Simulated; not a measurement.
**I(V) of Tc(0001) / 5.0 Å / 5 layers Re(0001) / 4.5 Å / Tc(0001)**

Wanted: I(V), the biased transmission and the potential profile of Tc(0001) / 5.0 Å / 5 layers Re(0001) / 4.5 Å / Tc(0001).

Main program and level: unnamed code; plane-wave DFT, PBE, PAW files; density and current solved under bias between two reservoirs (Landauer), atoms on ideal sites; PAW set dft+soft_1.

## (1) The structure

The cell holds 29 atoms: 24 Tc and 5 Re. Cell: a = 2.740 Å, b = 2.740 Å, c = 80.930 Å, α = 90.0°, β = 90.0°, γ = 120.0°. It derives from Tc and Re. Regions: left lead, 12 atoms (12 Tc); right lead, 12 atoms (12 Tc); film, 5 atoms (5 Re). Vacuum lies along c.

## (2) With a voltage probe of 25 meV

The density is solved on a 8×8 mesh with one point along the slab's normal, since vacuum closes the cell; the transmission takes a finer 16×16 mesh, because tunnelling weighs small parts of the zone. The current is taken at 300 K, and the energy step of 0.036 eV resolves that Fermi function; the density is filled with the wider smearing of 0.1 eV, which the coarser mesh needs. The outer part of each lead acts as a reservoir. The middle film gets a voltage probe: a level width of 0.025 eV and a Fermi level of its own, at which no net current enters it.

Input file input.yaml:

```yaml
crystal:
  lattice:
    - [2.74, 0.0, 0.0]
    - [-1.37, 2.3729096064, 0.0]
    - [0.0, 0.0, 80.9302869051]
  atoms:
    - { symbol: Tc, position: [0.3333333333, 0.6666666667, 0.0864941948] }
    - { symbol: Tc, position: [0.6666666667, 0.3333333333, 0.1136657283] }
    - { symbol: Tc, position: [0.3333333333, 0.6666666667, 0.1408372617] }
    - { symbol: Tc, position: [0.6666666667, 0.3333333333, 0.1680087952] }
    - { symbol: Tc, position: [0.3333333333, 0.6666666667, 0.1951803287] }
    - { symbol: Tc, position: [0.6666666667, 0.3333333333, 0.2223518622] }
    - { symbol: Tc, position: [0.3333333333, 0.6666666667, 0.2495233957] }
    - { symbol: Tc, position: [0.6666666667, 0.3333333333, 0.2766949291] }
    - { symbol: Tc, position: [0.3333333333, 0.6666666667, 0.3038664626] }
    - { symbol: Tc, position: [0.6666666667, 0.3333333333, 0.3310379961] }
    - { symbol: Tc, position: [0.3333333333, 0.6666666667, 0.3582095296] }
    - { symbol: Tc, position: [0.6666666667, 0.3333333333, 0.385381063] }
    - { symbol: Re, position: [0.3333333333, 0.6666666667, 0.4471626308] }
    - { symbol: Re, position: [0.6666666667, 0.3333333333, 0.4751258546] }
    - { symbol: Re, position: [0.3333333333, 0.6666666667, 0.5030890784] }
    - { symbol: Re, position: [0.6666666667, 0.3333333333, 0.5310523022] }
    - { symbol: Re, position: [0.3333333333, 0.6666666667, 0.559015526] }
    - { symbol: Tc, position: [0.6666666667, 0.3333333333, 0.614618937] }
    - { symbol: Tc, position: [0.3333333333, 0.6666666667, 0.6417904704] }
    - { symbol: Tc, position: [0.6666666667, 0.3333333333, 0.6689620039] }
    - { symbol: Tc, position: [0.3333333333, 0.6666666667, 0.6961335374] }
    - { symbol: Tc, position: [0.6666666667, 0.3333333333, 0.7233050709] }
    - { symbol: Tc, position: [0.3333333333, 0.6666666667, 0.7504766043] }
    - { symbol: Tc, position: [0.6666666667, 0.3333333333, 0.7776481378] }
    - { symbol: Tc, position: [0.3333333333, 0.6666666667, 0.8048196713] }
    - { symbol: Tc, position: [0.6666666667, 0.3333333333, 0.8319912048] }
    - { symbol: Tc, position: [0.3333333333, 0.6666666667, 0.8591627383] }
    - { symbol: Tc, position: [0.6666666667, 0.3333333333, 0.8863342717] }
    - { symbol: Tc, position: [0.3333333333, 0.6666666667, 0.9135058052] }
kpoints:
  mp_grid: { grid: [8, 8, 1] }
hamiltonian:
  xc: pbe
  pseudopotentials: { kind: paw, paw: { Re: "soft_1/Re.paw" } }
scf:
  occupations: { method: fermi_dirac, width: 0.1 }
  max_iter: 80
output:
  current_voltage:
    leads: [[5, 7], [22, 24]]
    bias: [0.5]
    kmesh: [16, 16]
    de: 0.036
    electrode_ends: [11, 17]
    voltage_probe: { sites: [12, 16], broadening: 0.025 }
  write_potential: true
  write_density: true
  volumetric_format: npy
```

Launch:

```console
dft run input.yaml --threads 4 --pin off --max-ram 15360MiB --backend cpu --events-out ev --progress --plain --runs-dir out
```

Numbers of over 12 decimals in the logs are rounded to 6 here.

The log of the run:

```text
Engine: dft, x86_64-unknown-linux-gnu
Pseudopotentials: kind: paw
Pseudopotential: Tc, paw, valence charge 15, recommended cutoff 500 eV (normal), Tc.paw
Pseudopotential: Re, paw, valence charge 15, recommended cutoff 420 eV (normal), soft_1/Re.paw
Functional definition: PBE
  parameter kappa = 0.804
  parameter beta = 0.066725
  exchange = pbe_x(kappa = kappa, mu = beta*pi^2/3)
  correlation = pbe_c(beta = beta)
Crystal: 29 atoms, lattice volume = 526.190 Å³
Basis set: ecut = 500 eV, 12979 PW (Γ)
Bands: 261, of which v1, the nominal top of the filled ones, is band 218 counted from 1 (217 counted from 0)
Symmetry: 6 space group operations
Space group: P3m1 (ITA 156), of the structure as read, at distance tolerance 8.1e-5 Å
k-points: 10 of 64 (time reversal used)
Non-local potential: Tc, projectors of the file, l = 0: 3, l = 1: 3, l = 2: 2, l = 3: 2
Non-local potential: Re, projectors of the file, l = 0: 3, l = 1: 2, l = 2: 2, l = 3: 1
PAW form: soft (Blöchl's): semilocal exchange-correlation on the pseudo side does not see the compensation charge
PAW one-centre angular grid: Tc, 590 points (default); XC on 64 Gauss nodes
PAW one-centre angular grid: Re, 590 points (default); XC on 64 Gauss nodes
Initial wavefunctions: pseudopotential atomic-orbital guess
Functional: x = pbe(κ = 0.804, μ = 0.219515), c = pbe(β = 0.066725)
SCF iter   1: F=—  HF=-183912.610831 eV  |F-HF|=—  |Δ(HF+E_count)|=         —  Δρ=8.24e-2  dr2=8.71e3  ethr=3.10e-3  ⟨swp⟩=6.6  Hψ=9897  notcnv=0  defer=1
preconditioner: auto → LDOS  [metal: Δε(μ)=0.008 eV  Ē_g=4.754 eV  σ=0.100 eV  W_gap=0.02  n_scr=68 (ndim 8)  ℏωp=23.1 eV  f_vac=0.162  D(μ)=31.41/eV (n_scr^D=390)  β→1.0]
SCF iter   2: F=—  HF=-183896.329747 eV  |F-HF|=—  |Δ(HF+E_count)|=    1.63e1  Δρ=3.72e-2  dr2=3.22e2  ethr=3.10e-3  ⟨swp⟩=3.4  Hψ=6344  notcnv=0  defer=7
SCF iter   3: F=—  HF=-183894.449576 eV  |F-HF|=—  |Δ(HF+E_count)|=    1.88e0  Δρ=1.72e-2  dr2=5.38e0  ethr=3.10e-3  ⟨swp⟩=3.0  Hψ=5500  notcnv=0  defer=10
SCF iter   4: F=—  HF=-183893.895516 eV  |F-HF|=—  |Δ(HF+E_count)|=   5.54e-1  Δρ=7.77e-3  dr2=1.71e0  ethr=1.24e-3  ⟨swp⟩=3.0  Hψ=6001  notcnv=0  defer=10
SCF iter   5: F=—  HF=-183893.751725 eV  |F-HF|=—  |Δ(HF+E_count)|=   1.44e-1  Δρ=1.63e-3  dr2=1.95e-1  ethr=3.92e-4  ⟨swp⟩=2.7  Hψ=5197  notcnv=0  defer=12
SCF iter   6: F=—  HF=-183893.749207 eV  |F-HF|=—  |Δ(HF+E_count)|=   2.52e-3  Δρ=6.16e-4  dr2=4.41e-3  ethr=4.47e-5  ⟨swp⟩=2.2  Hψ=3630  notcnv=0  defer=12
SCF iter   7: F=—  HF=-183893.749273 eV  |F-HF|=—  |Δ(HF+E_count)|=   6.57e-5  Δρ=1.83e-4  dr2=2.75e-3  ethr=1.01e-6  ⟨swp⟩=3.0  Hψ=5105  notcnv=0  defer=12
SCF iter   8: F=—  HF=-183893.749314 eV  |F-HF|=—  |Δ(HF+E_count)|=   4.17e-5  Δρ=6.28e-5  dr2=4.35e-5  ethr=6.31e-7  ⟨swp⟩=1.8  Hψ=2851  notcnv=0  defer=12
SCF iter   9: F=—  HF=-183893.750130 eV  |F-HF|=—  |Δ(HF+E_count)|=   8.15e-4  Δρ=1.88e-5  dr2=1.01e-5  ethr=1.00e-8  ⟨swp⟩=3.0  Hψ=5319  notcnv=0  defer=12
SCF iter  10: F=—  HF=-183893.750130 eV  |F-HF|=—  |Δ(HF+E_count)|=   4.25e-7  Δρ=7.64e-6  dr2=8.81e-7  ethr=2.33e-9  ⟨swp⟩=2.2  Hψ=4518  notcnv=0  defer=12
SCF iter  11: F=—  HF=-183893.750130 eV  |F-HF|=—  |Δ(HF+E_count)|=   1.63e-9  Δρ=2.79e-6  dr2=2.13e-7  ethr=2.30e-11  ⟨swp⟩=10.0  Hψ=9579  notcnv=0
SCF iter  12: F=-183893.750130 eV  HF=-183893.750130 eV  |F-HF|=1.08e-9  |Δ(HF+E_count)|=   1.07e-8  Δρ=7.86e-7  dr2=6.75e-9  ethr=2.30e-11  ⟨swp⟩=2.9  Hψ=4917  notcnv=0
SCF 1 converged in 12 iterations: F = -183893.750130 eV  dr2 = 6.75e-9
  greatest PAW one-centre occupation: 1.000 electrons in one spin orbital (limit 2), on the Re atom at site 14 (counted from 0), in its partial waves of l = 0
bias +0 V, iteration  1: dr2 3.33e-1 eV, mean Fermi level 17.0953 eV
bias +0 V, iteration  2: dr2 7.02e-3 eV, mean Fermi level 17.0949 eV
bias +0 V, iteration  3: dr2 2.41e-4 eV, mean Fermi level 17.0966 eV
bias +0 V, iteration  4: dr2 1.28e-5 eV, mean Fermi level 17.0971 eV
bias +0 V, iteration  5: dr2 4.65e-7 eV, mean Fermi level 17.0971 eV
bias +0 V, iteration  6: dr2 3.20e-8 eV, mean Fermi level 17.0972 eV
transmission: 201 of 2010 steps passed
transmission: 402 of 2010 steps passed
[...]
transmission: 2010 of 2010 steps passed
bias +0.5 V, iteration  1: dr2 1.26e3 eV, mean Fermi level 17.1118 eV
bias +0.5 V, iteration  2: dr2 6.02e1 eV, mean Fermi level 17.1074 eV
bias +0.5 V, iteration  3: dr2 3.15e0 eV, mean Fermi level 17.1096 eV
bias +0.5 V, iteration  4: dr2 2.88e-2 eV, mean Fermi level 17.1102 eV
bias +0.5 V, iteration  5: dr2 3.96e-4 eV, mean Fermi level 17.1103 eV
bias +0.5 V, iteration  6: dr2 3.32e-5 eV, mean Fermi level 17.1103 eV
bias +0.5 V, iteration  7: dr2 7.82e-6 eV, mean Fermi level 17.1103 eV
bias +0.5 V, iteration  8: dr2 1.02e-6 eV, mean Fermi level 17.1103 eV
bias +0.5 V, iteration  9: dr2 1.42e-7 eV, mean Fermi level 17.1103 eV
bias +0.5 V, iteration 10: dr2 2.71e-8 eV, mean Fermi level 17.1103 eV
transmission: 201 of 2010 steps passed
transmission: 402 of 2010 steps passed
[...]
transmission: 2010 of 2010 steps passed
bias +0.5 V, iteration  1: dr2 6.62e-1 eV, mean Fermi level 17.1138 eV
bias +0.5 V, iteration  2: dr2 8.46e-2 eV, mean Fermi level 17.1141 eV
bias +0.5 V, iteration  3: dr2 8.04e-3 eV, mean Fermi level 17.1139 eV
bias +0.5 V, iteration  4: dr2 2.87e-4 eV, mean Fermi level 17.1138 eV
bias +0.5 V, iteration  5: dr2 2.52e-6 eV, mean Fermi level 17.1138 eV
bias +0.5 V, iteration  6: dr2 1.27e-7 eV, mean Fermi level 17.1138 eV
bias +0.5 V, iteration  7: dr2 2.77e-8 eV, mean Fermi level 17.1138 eV
transmission: 201 of 2010 steps passed
transmission: 402 of 2010 steps passed
[...]
transmission: 2010 of 2010 steps passed
bias +0.5 V, iteration  1: dr2 1.78e-1 eV, mean Fermi level 17.1120 eV
bias +0.5 V, iteration  2: dr2 1.78e-2 eV, mean Fermi level 17.1119 eV
bias +0.5 V, iteration  3: dr2 4.05e-4 eV, mean Fermi level 17.1120 eV
bias +0.5 V, iteration  4: dr2 1.53e-5 eV, mean Fermi level 17.1120 eV
bias +0.5 V, iteration  5: dr2 1.87e-7 eV, mean Fermi level 17.1120 eV
bias +0.5 V, iteration  6: dr2 4.05e-8 eV, mean Fermi level 17.1120 eV
transmission: 201 of 2010 steps passed
transmission: 402 of 2010 steps passed
[...]
transmission: 2010 of 2010 steps passed
WARN: The output density's exchange-correlation potential varies sharply where the density is thin. Do not read a vacuum level from v_tot or v_xc, or from such a field of the output density. On a cell that repeats whose density bears no net charge and no dipole along the vacuum's axis use v_es (v_loc + v_h of the components); under efield.dipole_correction with no amplitude use v_es + v_field, which holds any externa [...]
SCF converged after 12 iterations
Free energy (F): -183893.750130 eV
Harris-Foulkes:  -183893.750130 eV  (|F-HF|=1.08e-9)
Internal energy: -183892.772686 eV  (E = F + TS)
E sigma→0 (E₀):  -183893.261408 eV
Entropy (-TS):   -0.977444 eV (-33.705 meV/atom)
Fermi energy:    17.090341 eV
--- Per-component energies (eV) ---
  E_band       = -3946.319807
  E_kinetic    = 17569.579282
  E_local      = -567608.835983  (includes V_loc(G=0)·N_el)
  E_nonlocal   = 7268.086717
  E_hartree    = 275493.926299
  E_xc         = -7522.202401
  E_vxc        = -8518.005101  (∫ρ·V_xc dr)
  E_paw        = -122201.213634  (= ΣΔE_a)
  E_vpaw       = -3645.015902  (= ΣTr[D̂ρ^β])
  E_aug_tail   = -0.000627  (compensation charges beyond the density's cutoff)
  E_ewald      = 213107.887661
  E_smearing   = -0.977444  (= −TS)
  E_closure    = -0.000000  (closes the sum)
  Σ components = -183893.750130   (vs F -183893.750130, Δ=0.00e0)
--- Band table (eV; the first three rows and the last of 10) ---
  k-point 0: bands = [... 214 lower, 16.0887, 16.0891, 16.0891, 16.1077, 16.1077, 16.1954, 16.1954, 16.1956, ... 39 higher]
  k-point 1: bands = [... 214 lower, 16.2117, 16.2364, 16.2383, 16.2769, 16.2774, 16.3452, 16.3727, 16.3737, ... 39 higher]
  k-point 2: bands = [... 214 lower, 16.6110, 16.6489, 16.6490, 16.8873, 16.8874, 17.0522, 17.1248, 17.1249, ... 39 higher]
  k-point 9: bands = [... 214 lower, 16.9497, 17.0234, 17.0495, 17.0497, 17.2247, 17.2249, 17.5484, 17.5488, ... 39 higher]
--- Current–voltage curve ---
  leads      : [5, 7] from 7.00 to 31.19 and [22, 24] from 49.74 to 73.93 Å, reservoirs outside 22.39 and 58.54
  electrodes : end at 31.19 and 49.74 Å
  density    : 427 bands, filled at a thermal energy of 1.000e-1 eV; current at 300 K
  bias (V)   current (A)   every other point   every other energy   edges, levels   drop (V)   electrons moved   misfit (meV)   iterations
        +0      0.0000e0            0.0000e0             0.0000e0        0.0000e0     +0.000            0.00e0           54.1   6
      +0.5     2.2282e-6           2.0314e-6            2.2160e-6       3.2068e-7     +0.470           3.17e-3           64.9   23
  At 0 V the conductance is 3.7110e-6 S, 5.7077e13 S/m².
```

Run time: 15 min. Hardware: 4 threads of Intel Xeon Platinum 8488C (Sapphire Rapids), shared host; peak memory 6.7 GiB.

The column dr2 measures how far the density is from self-consistency, as an energy; F and HF (Harris–Foulkes) agree once it is small.

Numbers from this step:

| Property | Result |
| --- | --- |
| free energy | -183893.7501 eV |
| energy at zero smearing | -183893.2614 eV |
| Fermi energy | 17.09 eV |
| conductance at 0 V | 5.71e13 S/m² |
| conductance at 0 V per cell | 0.04790 G₀ |
| current at 0.5 V | 2.23e-6 A |
| voltage drop at 0.5 V | 0.4696 V |
| cell area | 6.502 Å² |
| I/V at the lowest positive bias, per cell | 0.05752 G₀ |

Cell area 6.502 Å². Table of current through one cell, I by bias:

```
bias (V)  current through one cell, I (μA)
   0.000                                 0
   0.500                              2.23
```

Curves for up to five of the biases; the window between the two Fermi levels is ±V/2. The transmission per spin, zone mean by energy, zero at the mean Fermi level; read off at these points:

```
energy (eV)     0 V   0.5 V
     -0.540       -  0.0287
     -0.504       -  0.0206
     -0.468       -  0.0252
     -0.432       -  0.0256
     -0.396       -  0.0273
     -0.360       -  0.0406
     -0.324       -  0.0287
     -0.288  0.0306  0.0248
     -0.252  0.0298  0.0228
     -0.216  0.0404  0.0341
     -0.180  0.0335  0.0433
     -0.144  0.0329  0.0440
     -0.108  0.0253  0.0210
     -0.072  0.0153  0.0139
     -0.036  0.0162  0.0101
      0.000  0.0200  0.0167
      0.036  0.0317  0.0333
      0.072  0.0634  0.0325
      0.108  0.0666  0.0250
      0.144  0.0582  0.0245
      0.180  0.0433  0.0306
      0.216  0.0327  0.0356
      0.252  0.0452  0.0392
      0.288  0.0661  0.0353
      0.324       -  0.0369
      0.360       -  0.0456
      0.396       -  0.0432
      0.432       -  0.0409
      0.468       -  0.0444
      0.504       -  0.0559
      0.540       -  0.0517
```

Open channels of the leads at 0 V, zone mean against energy, zero at the Fermi level:

```
energy (eV)  channels left  channels right
     -0.288           1.54            1.52
     -0.252           1.56            1.56
     -0.216           1.61            1.61
     -0.180           1.52            1.52
     -0.144           1.56            1.56
     -0.108           1.52            1.52
     -0.072           1.38            1.38
     -0.036           1.38            1.38
      0.000           1.55            1.55
      0.036           1.59            1.59
      0.072           1.45            1.45
      0.108           1.55            1.55
      0.144           1.52            1.52
      0.180           1.41            1.41
      0.216           1.41            1.41
      0.252           1.41            1.41
      0.288           1.45            1.45
```

Hartree potential energy less that at 0 V, planar mean, 0.5 V against z:

```
z (Å)  Hartree potential energy less that at 0 V, planar mean, 0.5 V (eV)
  0.0                                                              0.0156
  2.5                                                               0.137
  5.0                                                               0.248
  7.5                                                               0.264
 10.0                                                               0.265
 12.5                                                               0.264
 15.0                                                               0.262
 17.5                                                               0.259
 20.0                                                               0.255
 22.5                                                               0.254
 25.0                                                               0.242
 27.5                                                               0.238
 30.0                                                               0.229
 32.5                                                               0.162
 35.0                                                             -0.0366
 37.5                                                             -0.0365
 40.0                                                             -0.0573
 42.5                                                             -0.0711
 45.0                                                             -0.0858
 47.5                                                              -0.152
 50.0                                                              -0.206
 52.5                                                              -0.211
 55.0                                                              -0.219
 57.5                                                              -0.219
 60.0                                                              -0.224
 62.5                                                              -0.228
 65.0                                                              -0.232
 67.5                                                              -0.234
 70.0                                                              -0.235
 72.5                                                              -0.235
 75.0                                                              -0.236
 77.5                                                              -0.150
 80.0                                                             -0.0296
```

The biased cycles converged, and the potential of a lead differs from one period to the next by at most 65 meV, more than the few hundredths of an eV wanted.

By hand: at 0.5 V the transmission averages 0.0280 per spin between −V/2 and V/2, so I ≈ G0 T V = 7.748×10⁻⁵ S × 0.0280 × 0.5 V = 1.1e-6 A, against 2.2e-6 A from the program's sum. The listed transmission is the coherent part alone; the rest of the current passes by way of the voltage probe.

(Part 1 of 2 ends here.)

[Logs are printed without paths, hosts, clocks, repeated set-up lines and the standing remarks that a program may print on its own settings, such as how far it seeks lower states.]

[Hosts, paths, dates, database ids (printed as entryN), source tags and the programs' standing remarks are cut or masked in the printed files.]
